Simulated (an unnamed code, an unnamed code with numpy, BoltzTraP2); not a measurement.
Records of electronic-structure calculations.

```json
{"subject": "NaAgBr2 (invented, alpha-NaFeO2 type): polar coupling, polarons and model mobilities", "lattice_ang": [[2.072, 1.1962, 6.5616], [-2.072, 1.1962, 6.5616], [0.0, -2.3925, 6.5616]], "atoms": [["Na", 0.0, 0.0, 1.0], ["Ag", 0.5, 0.5, 0.5], ["Br", 0.2453, 0.2453, 0.2453], ["Br", 0.7547, 0.7547, 0.7547]], "method": "DFT PBEsol, scalar-relativistic, plane waves, PAW", "program": "unnamed code and the unnamed code with numpy post-processing", "settings_of_one_run": "cutoff 420 eV, 9×9×9 k-mesh, fixed occupations", "cost": "3 runs, 6.2 min in all on 2 threads of Intel Xeon Platinum 8488C (Sapphire Rapids), shared host (the runs of this entry)", "notes": "The structure was built from a prototype and need not be the compound’s stable phase. The continuum model cannot tell whether a carrier traps itself on a few atoms, as holes do in many halides and oxides. Two models stand side by side: the polaron model dresses the carrier and counts polar modes alone, while the relaxation-time model keeps the bare mass and adds acoustic and impurity scattering, so their mobilities need not agree. Hellwarth’s formula also reads low where kT is well under the phonon energy, by about 3kT/2ħω. These are closed-form models on parabolic, isotropic bands, good for trends. They leave out intervalley, optical deformation and piezoelectric scattering, so where polar coupling is weak the mobilities can be several times too high, for holes up to ten times. Semilocal functionals usually give gaps that are too small, and light masses that are too light along with them. Spin–orbit coupling is left out, which can shift and split bands of the heavier elements. The structure was built on a prototype and is not known to exist; its stability against other structures was not tested.", "results": {"electron_polaron": "α = 1.73, binding 36.6 meV, Hellwarth mobility (polar modes) 68.1 cm²/Vs at 300 K", "hole_polaron": "α = 5.69, binding 131 meV, Hellwarth mobility (polar modes) 0.979 cm²/Vs at 300 K", "electron_mobility_model_300_k_1e17_cm_minus3": "91.2 cm²/Vs", "electron_hydrogenic_level": "38.1 meV, effective-mass donor or acceptor, conductivity mass and static constant", "electron_bohr_radius": "20 Å"}}
```

[Launcher and loader lines and one remark on files are left out of these logs.]

[Logs are printed without paths, hosts, clocks, repeated set-up lines and the standing remarks that a program may print on its own settings, such as how far it seeks lower states.]

[Hosts, paths, dates, database ids (printed as entryN), source tags and the programs' standing remarks are cut or masked in the printed files.]
